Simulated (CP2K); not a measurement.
## Near-edge X-ray absorption of formamide by TDDFT

Aim: the absorption lines of gas-phase formamide (C K and O K edges), atom by atom, and how they depend on functional, basis and the core-level correction.

Main program and level: CP2K 2026.2; linear-response TDDFT with core-valence separation, all-electron GAPW.

## Step 1: The starting structure

Bond lengths: N1–C2 1.359 Å, C2–O3 1.221 Å, N1–H4 1.012 Å, N1–H5 1.010 Å, C2–H6 1.102 Å. Angles: N1–C2–O3 123.3°, N1–C2–H6 113.1°, O3–C2–H6 123.7°, C2–N1–H4 118.1°, C2–N1–H5 122.7°, H4–N1–H5 119.2°.

## Step 2: Relaxing the start structure

The start structure is a rough guess, built from the bonding pattern.

File run.inp:

```
&GLOBAL
  PROJECT mol
  RUN_TYPE GEO_OPT
  PRINT_LEVEL LOW
  PREFERRED_DIAG_LIBRARY SCALAPACK
&END GLOBAL
&MOTION
  &GEO_OPT
    OPTIMIZER BFGS
    MAX_ITER 60
    MAX_FORCE 6.0E-4
    MAX_DR 6.0E-3
    RMS_DR 3.0E-3
  &END GEO_OPT
&END MOTION
&FORCE_EVAL
  &DFT
    BASIS_SET_FILE_NAME BASIS_MOLOPT_UZH
    POTENTIAL_FILE_NAME POTENTIAL_UZH
    CHARGE 0
    &MGRID
      CUTOFF 320
      REL_CUTOFF 40
    &END MGRID
    &SCF
      EPS_SCF 1.0E-6
      MAX_SCF 60
    &END SCF
    &XC
      &XC_FUNCTIONAL PBE
      &END XC_FUNCTIONAL
    &END XC
  &END DFT
  &SUBSYS
    &CELL
      ABC 10 10 10
      PERIODIC XYZ
    &END CELL
    &TOPOLOGY
      &CENTER_COORDINATES
      &END CENTER_COORDINATES
    &END TOPOLOGY
    &COORD
      N    -0.686500   -0.050200    0.078300
      C     0.658600    0.064500   -0.075800
      O     1.412100   -0.895100   -0.117400
      H    -1.078800   -0.978900    0.162400
      H    -1.301700    0.749700    0.111500
      H     0.996300    1.110100   -0.159000
    &END COORD
    &KIND N
      BASIS_SET TZV2P-MOLOPT-PBE-GTH-q5
      POTENTIAL GTH-PBE-q5
    &END KIND
    &KIND C
      BASIS_SET TZV2P-MOLOPT-PBE-GTH-q4
      POTENTIAL GTH-PBE-q4
    &END KIND
    &KIND O
      BASIS_SET TZV2P-MOLOPT-PBE-GTH-q6
      POTENTIAL GTH-PBE-q6
    &END KIND
    &KIND H
      BASIS_SET TZV2P-MOLOPT-PBE-GTH-q1
      POTENTIAL GTH-PBE-q1
    &END KIND
  &END SUBSYS
&END FORCE_EVAL
```

Launch:

```bash
OMP_NUM_THREADS=2 cp2k.psmp -i run.inp -o run.out
```

Numbers of over 12 decimals in the logs are rounded to 6 here.

The log of the run:

```text
 [... set-up and first SCF ...]
    14 DIIS/Diag.  0.92E-06    0.4     0.00000080       -33.4533188387 -1.47E-11
  *** SCF run converged in    14 steps ***
  Electronic density on regular grids:        -18.0000000649       -0.0000000649
  Core density on regular grids:               17.9999999991       -0.0000000009
  Total charge density on r-space grids:       -0.0000000657
  Total charge density g-space grids:          -0.0000000657
  Overlap energy of the core charge distribution:               8.29363e-07
[...]
Total charge density on r-space grids:        0.0000001220
  Total charge density g-space grids:           0.0000001220
  Overlap energy of the core charge distribution:               6.80279e-07
  Self energy of the core charge distribution:                -83.939805
  Core Hamiltonian energy:                                     24.860706
  Hartree energy:                                              34.460380
  Exchange-correlation energy:                                 -8.835388
  Total energy:                                               -33.454107
 ENERGY| Total FORCE_EVAL ( QS ) energy [hartree]            -33.454107
```

The job ended after 50 s (2 threads of Arm Neoverse V1, shared host; peak memory 0.58 GiB; 93 s of CPU time).

The optimisation converged. Bond lengths (Å): N1–C2 1.365, C2–O3 1.228, N–H 1.013 to 1.015, C–H 1.113.

## Step 3: C K edge, PBEh(45%), aug-cc-pVTZ

One atom of each bonding pattern is excited: C2 (bonded to N, O and H).

File run.inp:

```
&GLOBAL
  PROJECT mol
  RUN_TYPE ENERGY
  PRINT_LEVEL LOW
  PREFERRED_DIAG_LIBRARY SCALAPACK
&END GLOBAL
&FORCE_EVAL
  &DFT
    BASIS_SET_FILE_NAME EMSL_BASIS_SETS
    POTENTIAL_FILE_NAME POTENTIAL
    AUTO_BASIS RI_XAS MEDIUM
    CHARGE 0
    &MGRID
      CUTOFF 300
      REL_CUTOFF 50
      NGRIDS 5
    &END MGRID
    &QS
      METHOD GAPW
    &END QS
    &POISSON
      PERIODIC NONE
      PSOLVER WAVELET
    &END POISSON
    &SCF
      SCF_GUESS ATOMIC
      EPS_SCF 1.0E-07
      MAX_SCF 60
    &END SCF
    &XC
      &XC_FUNCTIONAL
        &HYB_GGA_XC_PBEH
          _BETA 0.45
        &END HYB_GGA_XC_PBEH
      &END XC_FUNCTIONAL
      &HF
        FRACTION 0.45
        &MEMORY
          MAX_MEMORY 3000
        &END MEMORY
      &END HF
    &END XC
    &XAS_TDP
      &DONOR_STATES
        DEFINE_EXCITED BY_INDEX
        ATOM_LIST 2
        STATE_TYPES 1s
        N_SEARCH 3
        LOCALIZE
      &END DONOR_STATES
      TAMM_DANCOFF T
      N_EXCITED 30
      GRID C 150 200
      &KERNEL
        RI_REGION 3
        &XC_FUNCTIONAL
          &HYB_GGA_XC_PBEH
            _BETA 0.45
          &END HYB_GGA_XC_PBEH
        &END XC_FUNCTIONAL
        &EXACT_EXCHANGE
          FRACTION 0.45
        &END EXACT_EXCHANGE
      &END KERNEL
    &END XAS_TDP
    &LOCALIZE
    &END LOCALIZE
  &END DFT
  &SUBSYS
    &CELL
      ABC 11 11 11
      PERIODIC NONE
    &END CELL
    &TOPOLOGY
      &CENTER_COORDINATES
      &END CENTER_COORDINATES
    &END TOPOLOGY
    &COORD
      N    -0.690792   -0.059231    0.083151
      C     0.660126    0.057792   -0.071251
      O     1.443519   -0.887192   -0.101784
      H    -1.104081   -0.983080    0.166360
      H    -1.294751    0.753936    0.090740
      H     0.985980    1.117775   -0.167216
    &END COORD
    &KIND N
      BASIS_SET aug-cc-pVTZ
      POTENTIAL ALL
    &END KIND
    &KIND C
      BASIS_SET aug-cc-pVTZ
      POTENTIAL ALL
    &END KIND
    &KIND O
      BASIS_SET aug-cc-pVTZ
      POTENTIAL ALL
    &END KIND
    &KIND H
      BASIS_SET aug-cc-pVTZ
      POTENTIAL ALL
    &END KIND
  &END SUBSYS
&END FORCE_EVAL
```

The log of the run:

```text
[banner, memory and clock lines left out]
 [... set-up lines ...]
 [... banner ...]
 TOTAL NUMBERS AND MAXIMUM NUMBERS
  Total number of            - Atomic kinds:                                   4
                             - Atoms:                                          6
                             - Shell sets:                                    66
                             - Shells:                                        69
                             - Primitive Cartesian functions:                 99
                             - Cartesian basis functions:                    240
                             - Spherical basis functions:                    207
  Maximum angular momentum of the orbital basis functions:                     3
 SCF PARAMETERS         Density guess:                                    ATOMIC
                        max_scf:                                              60
                        max_scf_history:                                       0
                        max_diis:                                              4
                        eps_scf:                                        1.00E-07
                        eps_scf_history:                                0.00E+00
                        eps_diis:                                       1.00E-01
                        eps_eigval:                                     1.00E-05
                        level_shift [a.u.]:                             0.000000
                        Mixing method:                           DIRECT_P_MIXING
                        No outer SCF
 Extrapolation method: initial_guess
 Number of electrons:                                                         24
 Number of occupied orbitals:                                                 12
 Number of molecular orbitals:                                                12
 Number of orbital functions:                                                207
 Number of independent orbital functions:                                    207
 SCF WAVEFUNCTION OPTIMIZATION
  Step     Update method      Time    Convergence         Total energy    Change
     1 P_Mix/Diag. 0.40E+00   19.2     0.21200030      -170.3151090135 -1.70E+02
     2 P_Mix/Diag. 0.40E+00    2.4     0.11870005      -170.0050126775  3.10E-01
     3 P_Mix/Diag. 0.40E+00    2.4     0.08282969      -169.8772418507  1.28E-01
     4 DIIS/Diag.  0.12E-01    2.3     0.05654357      -169.8232804382  5.40E-02
     5 DIIS/Diag.  0.16E-01    2.3     0.00330276      -169.7758692050  4.74E-02
     6 DIIS/Diag.  0.24E-01    2.3     0.00663085      -169.7754541290  4.15E-04
     7 DIIS/Diag.  0.15E-01    2.3     0.00306385      -169.7761043595 -6.50E-04
     8 DIIS/Diag.  0.27E-02    2.3     0.00118446      -169.7762489762 -1.45E-04
     9 DIIS/Diag.  0.41E-03    2.4     0.00006039      -169.7762592955 -1.03E-05
    10 DIIS/Diag.  0.17E-03    2.3     0.00003203      -169.7762593613 -6.58E-08
    11 DIIS/Diag.  0.87E-04    2.3     0.00001283      -169.7762593684 -7.13E-09
    12 DIIS/Diag.  0.34E-04    2.3     0.00000653      -169.7762593704 -1.98E-09
    13 DIIS/Diag.  0.11E-04    2.3     0.00000242      -169.7762593709 -4.58E-10
    14 DIIS/Diag.  0.88E-05    2.3     0.00000128      -169.7762593709 -3.64E-11
    15 DIIS/Diag.  0.17E-05    2.4     0.00000028      -169.7762593709 -2.45E-11
    16 DIIS/Diag.  0.81E-06    2.5     0.00000015      -169.7762593709 -1.76E-12
    17 DIIS/Diag.  0.41E-06    2.3     0.00000005      -169.7762593709  3.41E-13
  *** SCF run converged in    17 steps ***
  Electronic density on regular grids:        -18.1063666096        5.8936333904
  Core density on regular grids:               24.0000000000       -0.0000000000
  Hard and soft densities (Lebedev):         -140.0846942476     -134.1910621773
  Total Rho_soft + Rho1_hard - Rho1_soft      -23.9999986800
  Total charge density (r-space):               0.0000013200
  Total Rho_soft + Rho0_soft (g-space):         0.0000012188
  Overlap energy of the core charge distribution:               2.25685e-06
  Self energy of the core charge distribution:               -154.053865
  Core Hamiltonian energy:                                    -19.667646
  Hartree energy:                                              49.828480
  Exchange-correlation energy:                                 -5.187020
  Hartree-Fock Exchange energy:                                -9.471717
  GAPW| Exc from hard and soft atomic rho1:                    -7.173347
  GAPW| local Eh = 1 center integrals:                        -24.051146
  Total energy:                                              -169.776259
  !===========================================================================!
  !                              XAS TDP                                      !
  !    Starting TDDFPT driven X-rays absorption spectroscopy calculations     !
  !===========================================================================!
  # Create and initialize the XAS_TDP environment
 LOCALIZE| The spread relative to a set of orbitals is computed
 LOCALIZE| Orbitals to be localized: Those with index between          1 and        3
 LOCALIZE| Spread defined by the Berry phase operator
 LOCALIZE| Optimal unitary transformation generated by Jacobi algorithm
  XAS_TDP| Reference calculation: Restricted Closed-Shell Kohn-Sham
  XAS_TDP| Tamm-Dancoff Approximation (TDA): On
  XAS_TDP| Transition Dipole Representation: VELOCITY
  XAS_TDP| EPS_PGF_XAS: 1.0E-05 (= EPS_PGF_ORB)
  XAS_TDP| EPS_FILTER: 1.0E-10
  XAS_TDP| Radial Grid(s) Info: Kind,  na,  nr
                                   C, 150, 200
  XAS_TDP| RI Region's Radius:  3.00 Ang
  XAS_TDP| XC Kernel Functional(s) used for the kernel:
 [... set-up lines ...]
  XAS_TDP| Exact Exchange Kernel: Yes
  EXACT_EXCHANGE| Scale: 0.450
  EXACT_EXCHANGE| Potential : Coulomb
  EXACT_EXCHANGE| EPS_SCREENING: 1.0E-08
  XAS_TDP| Overlap matrix occupation:  1.00
  # Localizing core orbitals for better identification
    Spread Functional     sum_in -w_i ln(|z_in|^2)    sum_in w_i(1-|z_in|^2)
                          sum_in w_i(1-|z_in|^2)/n
    Initial Spread (Berry) :                 0.2230701115        0.2228020909
                                             0.0742673636
    Localization by iterative Jacobi rotation
    Localization  for spin   1 converged in      1 iterations
    Spread Functional     sum_in -w_i ln(|z_in|^2)    sum_in w_i(1-|z_in|^2)
                          sum_in w_i(1-|z_in|^2)/n
    Total Spread (Berry) :                   0.2230699954        0.2228019752
                                             0.0742673251
  # Diagonalize localized MOs wrt the KS matrix in the subspace of each excited
    atom for better donor state identification.
  # Assign the relevant subset of the    3  lowest energy MOs to excited atoms
                    Associated    Associated        Distance to   MO spread (Ang^2)
  Spin  MO index    atom index     atom kind    MO center (Ang)   -w_i ln(|z_ij|^2)
     1         3             2             C          7.412E-05           2.759E-02
  # Integrating the xc kernel on the atomic grids ...
      Excited atom, natoms in RI_REGION:
                 2                    6
  # Computing the RI 3-center Coulomb integrals ...
  # Computing the RI 3-center Exchange integrals for batch    1(/   1) of 1 atoms of kind: C
  # Start of calculations for donor state of type 1s for atom   2 of kind C
    The following localized MO(s) have been associated with the donor state(s)
    based on the overlap with the components of a minimal STO basis:
                                             Spin   MO index     overlap(sum)
                                                1          3          1.00761
    The next best overlap for spin 1 is 0.00000 for MO with index    1
    Mulliken population analysis retricted to the associated MO(s) yields:
                                                  Spin  MO index     charge
                                                     1         3      1.009
    Calculations done:
    First singlet XAS excitation energy (eV):                282.781376
  !===========================================================================!
  !     End of TDDFPT driven X-rays absorption spectroscopy calculations      !
  !===========================================================================!
 ENERGY| Total FORCE_EVAL ( QS ) energy [hartree]           -169.776259
```

The job ended after 64 s (2 threads; peak memory 2.3 GiB).

207 basis functions. The leading line of an atom is its first one with 35 % of the strongest within 2.5 eV of its lowest line over the strength cut. The first lines with a strength over 0.0015, states within 0.01 eV together:

```csv
atom,energy (eV),states,"strength, one atom"
"C2 (bonded to N, O and H)",282.78,1,0.0755
,286.40,1,0.0148
,287.13,1,0.0039
,288.18,1,0.0030
,288.60,1,0.0025
,288.98,1,0.0029
,289.18,1,0.0068
```

On this uncorrected scale the thresholds (GW2X ionisation energy less its shift, from the run below) lie at C2 288.8 eV; lines above them are discretised continuum.

Broadened with Gaussians of full width 0.5 eV, alike atoms added (oscillator strength per eV; rows of zeros left out):

| E (eV) | sum |
| --- | --- |
| 282.25 | 0.006 |
| 282.50 | 0.059 |
| 282.75 | 0.139 |
| 283.00 | 0.083 |
| 283.25 | 0.013 |
| 286.00 | 0.005 |
| 286.25 | 0.022 |
| 286.50 | 0.025 |
| 286.75 | 0.009 |
| 287.00 | 0.007 |
| 287.25 | 0.006 |
| 287.50 | 0.002 |
| 287.75 | 0.002 |
| 288.00 | 0.005 |
| 288.25 | 0.007 |
| 288.50 | 0.007 |
| 288.75 | 0.008 |
| 289.00 | 0.015 |
| 289.25 | 0.019 |
| 289.50 | 0.016 |
| 289.75 | 0.010 |
| 290.00 | 0.004 |
| 290.25 | 0.001 |
| 290.50 | 0.001 |
| 290.75 | 0.006 |
| 291.00 | 0.013 |
| 291.25 | 0.017 |
| 291.50 | 0.012 |
| 291.75 | 0.015 |
| 292.00 | 0.044 |
| 292.25 | 0.062 |
| 292.50 | 0.033 |
| 292.75 | 0.012 |
| 293.00 | 0.011 |
| 293.25 | 0.007 |
| 293.50 | 0.003 |
| 293.75 | 0.007 |
| 294.00 | 0.011 |
| 294.25 | 0.017 |
| 294.50 | 0.029 |
| 294.75 | 0.018 |
| 295.00 | 0.008 |
| 295.25 | 0.014 |
| 295.50 | 0.013 |
| 295.75 | 0.019 |
| 296.00 | 0.025 |
| 296.25 | 0.014 |

## Step 4: GW2X correction, C K edge

Changed: GW2X switched on. The orbitals of the earlier run with this functional and basis are copied in, so most of the SCF is skipped.

run.inp: that of step 3 with these lines changed.

```diff
@@ -25,3 +25,3 @@
     &SCF
-      SCF_GUESS ATOMIC
+      SCF_GUESS RESTART
       EPS_SCF 1.0E-07
@@ -64,2 +64,4 @@
       &END KERNEL
+      &GW2X
+      &END GW2X
     &END XAS_TDP
```

The log of the run:

```text
 [... SCF ...]
 Total energy:                                              -169.776259
 [...]
  # Start of calculations for donor state of type 1s for atom   2 of kind C
    The following localized MO(s) have been associated with the donor state(s)
    based on the overlap with the components of a minimal STO basis:
                                             Spin   MO index     overlap(sum)
                                                1          3          1.00761
    The next best overlap for spin 1 is 0.00000 for MO with index    1
    Mulliken population analysis retricted to the associated MO(s) yields:
                                                  Spin  MO index     charge
                                                     1         3      1.009
    - GW2X correction for donor MO with spin  1 and MO index    3:
                             iteration                convergence (eV)
                                     1                       11.977717
                                     2                        1.335075
                                     3                        0.007823
      Final GW2X shift for this donor MO (eV):   5.757547
    Calculations done:
    First singlet XAS excitation energy (eV):                288.538927
    Ionization potentials for XPS (GW2X):                    294.584359
  !===========================================================================!
  !     End of TDDFPT driven X-rays absorption spectroscopy calculations      !
  !===========================================================================!
 ENERGY| Total FORCE_EVAL ( QS ) energy [hartree]           -168.992435
```

Run time: 29 s. Hardware: 2 threads; peak memory 2.5 GiB.

The closing ENERGY line (-168.992 Ha) differs from the SCF total energy (-169.776 Ha); it is printed after the GW2X step and isn't used here.

Against PBEh(45%) in aug-cc-pVTZ, the leading line moves by +5.76 eV, to 288.54 eV.

```
atom  GW2X shift (eV)  core ionisation energy (eV)  leading line (eV)  term value (eV)
  C2             5.76                       294.58             288.54             6.04
```

(Continued in part 2 of 3.)

[Banner, clock and machine lines of the logs are left out without a mark of their own.]

[Logs are printed without paths, hosts, clocks, repeated set-up lines and the standing remarks that a program may print on its own settings, such as how far it seeks lower states.]

[Hosts, paths, dates, database ids (printed as entryN), source tags and the programs' standing remarks are cut or masked in the printed files.]
